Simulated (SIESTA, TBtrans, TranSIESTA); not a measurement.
# Transport through Cr chain with one bond drawn out by 1.4 Å, part 5 of 5

Wanted: T(E) and the current-voltage curve of Cr chain with one bond drawn out by 1.4 Å. The current runs along the third cell vector; the first and last atoms are layers of the leads.

SIESTA 5.4.2, TranSIESTA 5.4.2 and TBtrans 5.4.2; PBEsol, numerical atomic orbitals (DZP), PseudoDojo norm-conserving files converted to PSML; Green functions with half-infinite leads (the session's first sound run).

So far. Step 13 (Transmission and current under bias, case bias …): The current is -35.0 μA for both spins, so I/V is 0.754 G0. TBtrans prints each spin apart. Step 15 (Self-consistent junction under bias): Under bias the cycle did not settle; smaller steps in voltage or gentler mixing are the usual cure. The sweep ends here.

## Step 17: The electrode run with other settings

This step: PBE0 asked for; the program keeps three quarters of PBE exchange and adds no exact exchange, numerical atomic orbitals (DZP), PseudoDojo norm-conserving files converted to PSML; periodic bulk run (SIESTA 5.4.2).

System of this step: principal layer of the lead. The cell holds 4 atoms: 4 Cr. Its edges and angles: a = 9.000 Å, b = 9.000 Å, c = 9.600 Å, α = 90.0°, β = 90.0°, γ = 90.0°. Vacuum lies along a and b. The structure's axis is c.

ELEC.fdf reads:

```
SystemLabel ELEC
NumberOfAtoms 4
NumberOfSpecies 1
%block ChemicalSpeciesLabel
  1 24 Cr
%endblock ChemicalSpeciesLabel
LatticeConstant 1.0 Ang
%block LatticeVectors
  9.000000 0.000000 0.000000
  0.000000 9.000000 0.000000
  0.000000 0.000000 9.600000
%endblock LatticeVectors
AtomicCoordinatesFormat Ang
%block AtomicCoordinatesAndAtomicSpecies
  4.500000 4.500000 1.200000 1
  4.500000 4.500000 3.600000 1
  4.500000 4.500000 6.000000 1
  4.500000 4.500000 8.400000 1
%endblock AtomicCoordinatesAndAtomicSpecies
%block DM.InitSpin
  1 4.00
  2 4.00
  3 4.00
  4 4.00
%endblock DM.InitSpin
XC.Functional GGA
XC.Authors PBE0
PAO.BasisSize DZP
PAO.EnergyShift 0.01 Ry
PAO.SplitNorm 0.15
Mesh.Cutoff 300 Ry
ElectronicTemperature 300 K
Spin polarized
MaxSCFIterations 100
SCF.MustConverge true
SCF.DM.Tolerance 0.0001
SCF.H.Tolerance 0.001 eV
SCF.Mixer.Method Pulay
SCF.Mixer.Weight 0.05
SCF.Mixer.History 10
WriteMullikenPop 1
%block kgrid.MonkhorstPack
  1 0 0 0.0
  0 1 0 0.0
  0 0 32 0.0
%endblock kgrid.MonkhorstPack
Diag.ParallelOverK true
TS.HS.Save true
TS.DE.Save true
```

Started as:

```
> OMP_NUM_THREADS=1 mpirun -n 4 siesta ELEC.fdf > main.v0.lead.out
```

The log of the run:

```text
[set-up: chosen lines alone; mixer, timer, moment and ruler lines and repeats of a warning are left out throughout]
                           *  WELCOME TO SIESTA  *
reinit: Reading from file ELEC.fdf
reinit: System Label: ELEC
Semicore shell(s) with  8 electrons included in the valence for Cr
%block PAO.Basis                 # Define Basis set
# WARNING: This information might be incomplete!
Cr                    5                    # Species label, number of l-shells
 n=3   0   1                         # n, l, Nzeta
   2.604
   1.000
 n=4   0   2                         # n, l, Nzeta
   7.520      5.574
   1.000      1.000
 n=3   1   1                         # n, l, Nzeta
   2.919
   1.000
 n=4   1   1                         # n, l, Nzeta
   7.520
   1.000
 n=3   2   2                         # n, l, Nzeta
   5.149      3.323
   1.000      1.000
%endblock PAO.Basis
siesta: System type = chain
initatomlists: Number of atoms, orbitals, and projectors:      4    76    72
redata: Spin configuration                          = collinear
redata: Mesh Cutoff                                 =   300.0000 Ry
redata: Max. number of SCF Iter                     =      100
Total number of electrons:    56.000000
siesta: k-grid: Number of k-points = 17
Attempting to read DM from file... Failed...
InitMesh: MESH = 96 x 96 x 108 = 995328
InitMesh: Mesh cutoff (required, used) =   300.000   314.456 Ry
[...]
iscf     Eharris(eV)        E_KS(eV)     FreeEng(eV)     dDmax    Ef(eV) dHmax(eV)
   scf:    1    -8583.772484    -9103.479013    -9103.485819  1.727713  3.821910 61.011600
   scf:    2    -9202.564735    -9154.403184    -9154.415760  0.669674  2.419539 52.345709
   scf:    3    -9015.388023    -9269.069899    -9269.090739  1.373507 -8.335447 32.675617
   scf:    4    -9354.403820    -9332.901384    -9332.942814  0.395820 -2.844908  3.300892
   scf:    5    -9333.026306    -9333.162750    -9333.199244  0.055051 -2.418591  1.210950
   scf:    6    -9303.593878    -9322.850541    -9322.879082  0.240139 -4.469363 13.225128
   scf:    7    -9327.803937    -9325.423456    -9325.473152  0.046702 -4.243598 11.431377
   scf:    8    -9324.483204    -9325.054758    -9325.074388  0.243667 -3.754964 11.911916
   scf:    9    -9334.800211    -9330.504020    -9330.522284  0.102752 -2.819974  7.201394
   scf:   10    -9334.213064    -9332.599651    -9332.629533  0.098361 -2.306044  3.813941
   scf:   11    -9334.106526    -9333.621945    -9333.667965  0.146514 -2.081512  1.530245
   scf:   12    -9332.345772    -9333.368521    -9333.407249  0.088419 -1.583721  2.518851
   scf:   13    -9333.712113    -9333.569933    -9333.607899  0.024735 -1.758941  1.543488
   scf:   14    -9333.877856    -9333.751275    -9333.792906  0.039174 -1.911290  0.538771
   scf:   15    -9333.705781    -9333.730166    -9333.771041  0.006660 -1.875024  0.790577
   scf:   16    -9333.730238    -9333.730213    -9333.771155  0.003323 -1.869277  0.823171
   scf:   17    -9333.817965    -9333.783334    -9333.826703  0.024448 -1.921087  0.276716
   scf:   18    -9333.719077    -9333.768090    -9333.814550  0.031339 -1.998070  0.474476
   scf:   19    -9333.791399    -9333.780776    -9333.826503  0.008233 -1.982394  0.300356
   scf:   20    -9333.792911    -9333.788938    -9333.833438  0.011661 -1.952133  0.049319
   scf:   21    -9333.789317    -9333.789164    -9333.833585  0.000973 -1.946294  0.010136
   scf:   22    -9333.789261    -9333.789220    -9333.833581  0.000484 -1.944014  0.008438
   scf:   23    -9333.789166    -9333.789194    -9333.833588  0.000334 -1.943944  0.005510
   scf:   24    -9333.789137    -9333.789167    -9333.833591  0.000290 -1.944552  0.001123
   scf:   25    -9333.789177    -9333.789172    -9333.833591  0.000047 -1.944470  0.000198
SCF Convergence by DM+H criterion
max |DM_out - DM_in|         :     0.0000466436
max |H_out - H_in|      (eV) :     0.0001976665
SCF cycle converged after 25 iterations
[...]
siesta: E_KS(eV) =            -9333.7892
[...]
Max    0.000006    constrained
[...]
siesta: Final energy (eV):
siesta:  Band Struct. =   -1688.160897
siesta:       Kinetic =    4085.883284
siesta:       Hartree =    7241.260239
siesta:         Edftu =       0.000000
siesta:       Eso     =       0.000000
siesta:    Ext. field =       0.000000
siesta:         Exch. =    -994.319641
siesta:         Corr. =     -77.275661
siesta:     Bulk bias =       0.000000
siesta:   Exch.-corr. =   -1071.595302
siesta:  Ion-electron =  -19172.595415
siesta:       Ion-ion =    -416.741977
siesta:       Ekinion =       0.000000
siesta: D3 dispersion =       0.000000
siesta:         Total =   -9333.789172
siesta:         Fermi =      -1.944470
[...]
WARNING: BASIS_ENTHALPY and BASIS_HARRIS_ENTHALPY files are deprecated. They will be removed in future releases.
[...]
Mulliken Atomic Populations:
Atom #   charge [q] valence [e]      Sz [e]  Species
     1     0.000001   13.999999    2.479929  Cr
     2    -0.000001   14.000001    2.479931  Cr
     3    -0.000001   14.000001    2.479931  Cr
     4     0.000001   13.999999    2.479929  Cr
-------------------------------------------
 Total     0.000000                9.919720
[...]
Job completed
Job completed
```

Wall time 18 s (4 MPI ranks of Intel Xeon Platinum 8375C at 2.90GHz (Ice Lake), shared host); peak memory 0.83 GiB.

The run finished. A setting was moved off its sound value on purpose, so it serves as a test and not as the result.

The fault put into the input: a hybrid functional that the program lacks (xc = "PBE0").

The program accepts the name PBE0 as a GGA: it keeps three quarters of PBE's exchange and adds no exact exchange, so the exchange is simply too weak. A semilocal functional has to be chosen.

## Step 18: The junction at zero bias, case PBE0 asked for

This step: PBE0 asked for; the program keeps three quarters of PBE exchange and adds no exact exchange, numerical atomic orbitals (DZP), PseudoDojo norm-conserving files converted to PSML; open system by non-equilibrium Green functions (TranSIESTA 5.4.2).

System of this step: Cr chain with one bond drawn out by 1.4 Å. The cell holds 12 atoms: 12 Cr. Cell: a = 9.000 Å, b = 9.000 Å, c = 30.200 Å, α = 90.0°, β = 90.0°, γ = 90.0°. Regions: left electrode layer, 4 atoms (4 Cr); scattering region, 4 atoms (4 Cr); right electrode layer, 4 atoms (4 Cr). Vacuum lies along a and b. The structure's axis is c.

Changed here: PBE0 asked for. The pseudopotentials stay those of the first functional, a mismatch that the program tolerates. The electrode was run again at this level first.

DEV.fdf reads:

```
SystemLabel DEV
NumberOfAtoms 12
NumberOfSpecies 1
%block ChemicalSpeciesLabel
  1 24 Cr
%endblock ChemicalSpeciesLabel
LatticeConstant 1.0 Ang
%block LatticeVectors
  9.000000 0.000000 0.000000
  0.000000 9.000000 0.000000
  0.000000 0.000000 30.200000
%endblock LatticeVectors
AtomicCoordinatesFormat Ang
%block AtomicCoordinatesAndAtomicSpecies
  4.500000 4.500000 1.200000 1
  4.500000 4.500000 3.600000 1
  4.500000 4.500000 6.000000 1
  4.500000 4.500000 8.400000 1
  4.500000 4.500000 10.800000 1
  4.500000 4.500000 13.200000 1
  4.500000 4.500000 17.000000 1
  4.500000 4.500000 19.400000 1
  4.500000 4.500000 21.800000 1
  4.500000 4.500000 24.200000 1
  4.500000 4.500000 26.600000 1
  4.500000 4.500000 29.000000 1
%endblock AtomicCoordinatesAndAtomicSpecies
%block DM.InitSpin
  1 4.00
  2 4.00
  3 4.00
  4 4.00
  5 4.00
  6 4.00
  7 4.00
  8 4.00
  9 4.00
  10 4.00
  11 4.00
  12 4.00
%endblock DM.InitSpin
XC.Functional GGA
XC.Authors PBE0
PAO.BasisSize DZP
PAO.EnergyShift 0.01 Ry
PAO.SplitNorm 0.15
Mesh.Cutoff 300 Ry
ElectronicTemperature 300 K
Spin polarized
MaxSCFIterations 100
SCF.MustConverge true
SCF.DM.Tolerance 0.002
SCF.H.Tolerance 0.03 eV
TS.SCF.DM.Tolerance 0.0001
TS.SCF.H.Tolerance 2.205e-04 Ry
SCF.Mixer.Method Pulay
SCF.Mixer.Weight 0.05
SCF.Mixer.History 10
WriteMullikenPop 1
%block kgrid.MonkhorstPack
  1 0 0 0.0
  0 1 0 0.0
  0 0 5 0.0
%endblock kgrid.MonkhorstPack
%block TS.Elecs
  Left
  Right
%endblock TS.Elecs
%block TS.Elec.Left
  HS ELEC.TSHS
  DM-init bulk
  chemical-potential Left
  semi-inf-direction -A3
  electrode-position 1
  bulk true
  Eta 0.0001 eV
  Out-of-core true
  tbt.Out-of-core false
%endblock TS.Elec.Left
%block TS.Elec.Right
  HS ELEC.TSHS
  DM-init bulk
  chemical-potential Right
  semi-inf-direction +A3
  electrode-position end -1
  bulk true
  Eta 0.0001 eV
  Out-of-core true
  tbt.Out-of-core false
%endblock TS.Elec.Right
%block TS.ChemPots
  Left
  Right
%endblock TS.ChemPots
%block TS.ChemPot.Left
  mu V/2
  contour.eq
    begin
      C-Left
      T-Left
    end
%endblock TS.ChemPot.Left
%block TS.Contour.C-Left
  part circle
  from -90.0 eV + V/2 to -10 kT + V/2
  points 40
  method g-legendre
%endblock TS.Contour.C-Left
%block TS.Contour.T-Left
  part tail
  from prev to inf
  points 10
  method g-fermi
%endblock TS.Contour.T-Left
%block TS.ChemPot.Right
  mu -V/2
  contour.eq
    begin
      C-Right
      T-Right
    end
%endblock TS.ChemPot.Right
%block TS.Contour.C-Right
  part circle
  from -90.0 eV - V/2 to -10 kT - V/2
  points 40
  method g-legendre
%endblock TS.Contour.C-Right
%block TS.Contour.T-Right
  part tail
  from prev to inf
  points 10
  method g-fermi
%endblock TS.Contour.T-Right
TS.Elecs.Neglect.Principal true
TS.Contours.Eq.Pole 2.5 eV
%block TS.Contours.nEq
  neq
%endblock TS.Contours.nEq
%block TS.Contour.nEq.neq
  part line
  from -|V|/2 - 5 kT to |V|/2 + 5 kT
  delta 0.02 eV
  method mid-rule
%endblock TS.Contour.nEq.neq
SaveElectrostaticPotential true
DM.UseSaveDM true
SolutionMethod transiesta
TS.Voltage 0 eV
TS.SCF.dQ.Converge false
TS.Contours.nEq.Eta 0.005 eV
```

Started as:

```
> OMP_NUM_THREADS=1 mpirun -n 4 siesta DEV.fdf > main.v0.scf0.out
```

The log of the run:

```text
[set-up: chosen lines alone; mixer, timer, moment and ruler lines and repeats of a warning are left out throughout]
                           *  WELCOME TO SIESTA  *
reinit: Reading from file DEV.fdf
reinit: System Label: DEV
Semicore shell(s) with  8 electrons included in the valence for Cr
# WARNING: This information might be incomplete!
siesta: System type = chain
initatomlists: Number of atoms, orbitals, and projectors:     12   228   216
redata: Spin configuration                          = collinear
redata: Mesh Cutoff                                 =   300.0000 Ry
redata: Max. number of SCF Iter                     =      100
Total number of electrons:   168.000000
siesta: k-grid: Number of k-points = 3
ts: Voltage                                         =    0.0000 Volts
ts: Electronic temperature                          =  300.000000 K
ts: Solution method                                 =    BTD
ts:           >> Electrodes <<
ts: >> Left
ts:   Semi-infinite direction for electrode         = negative wrt. E3
ts:   Chemical shift                                =    0.000000 eV
ts:   Electronic temperature                        =  300.000000 K
ts:   Bulk H, S in electrode region                 =    T
ts: >> Right
ts:   Semi-infinite direction for electrode         = positive wrt. E3
ts:   Chemical shift                                =    0.000000 eV
ts:   Electronic temperature                        =  300.000000 K
ts:   Bulk H, S in electrode region                 =    T
ts:            >> Residual contour <<
ts:    Number of poles                              =   16
ts:          >> Equilibrium contour <<
 Left principal cell is perfect!
 Right principal cell is perfect!
Attempting to read DM, EDM from TSDE file... Failed...
Attempting to read DM from file... Failed...
transiesta: Initialization run using siesta
InitMesh: MESH = 96 x 96 x 320 = 2949120
InitMesh: Mesh cutoff (required, used) =   300.000   310.305 Ry
[...]
iscf     Eharris(eV)        E_KS(eV)     FreeEng(eV)     dDmax    Ef(eV) dHmax(eV)
   scf:    1   -25684.360989   -27287.804197   -27287.831894  1.984596  3.764429 62.753303
   scf:    2   -27606.555517   -27453.398735   -27453.451331  0.689370  2.443755 60.550855
   scf:    3   -25003.691309   -27134.508409   -27134.601749  1.540258 -8.166775193.589573
   scf:    4   -27513.770032   -27828.474302   -27828.513450  0.506255 -6.735204 39.620323
   scf:    5   -27992.978627   -27921.961368   -27922.044068  0.205735 -5.512614 23.881505
[... further lines left out ...]
   scf:   96   -28000.930581   -28000.930674   -28001.046722  0.001480 -2.166649  0.064939
   scf:   97   -28000.938074   -28000.934208   -28001.049866  0.004508 -2.167478  0.063374
   scf:   98   -28000.934653   -28000.934467   -28001.050191  0.000775 -2.167741  0.071046
   scf:   99   -28000.946948   -28000.940136   -28001.055715  0.009748 -2.170536  0.090343
   scf:  100   -28000.956034   -28000.946843   -28001.062714  0.016007 -2.173769  0.105234
SCF_NOT_CONV: SCF did not converge in maximum number of steps (required).
[...]
Stopping Program from Node:    0
```

Wall time 3.3 min (4 MPI ranks); peak memory 1.2 GiB.

The run stopped without converging, so none of its numbers is a property of the system.

This run ended without a result.

## Step 19: Results

| Property | Result |
| --- | --- |
| conductance, first run | 0.883 G₀ |
| current at 0.6 V, first run | 35.1 μA |
| current at -0.6 V, bias reversed | -35.0 μA |

**Reading.** The junction conducts 0.883 G0 at zero bias and carries 35.1 μA at 0.6 V. At ±0.6 V the two polarities carry the same current, as the symmetry of the junction demands. The junction passes 44 % of what the lead's channels allow. Its spin polarisation (up − down)/(up + down) at the Fermi level is 30 %, and it runs from 29 to 30 % within 0.08 eV. At 0.6 V the self-consistent current is 0.90 times what the zero-bias transmission gives. The geometry stands as built, unrelaxed; at zero bias the first case bears forces up to 2.4 eV/Å on atoms away from the electrode layers. The leads are evenly spaced chains of single atoms, an idealisation: real ones can dimerise or buckle. Of the session's 20 records, 4 are not shown: repeated electrode runs and relaxations, cycles of the same form as earlier ones, some side tests of settings, or summaries that rest on unsound runs.

[Logs are printed without paths, hosts, clocks, repeated set-up lines and the standing remarks that a program may print on its own settings, such as how far it seeks lower states.]

[Hosts, paths, dates, database ids (printed as entryN), source tags and the programs' standing remarks are cut or masked in the printed files.]

[The hand estimate by Mott's formula is printed only where it lies within 25 % of the full integral.]
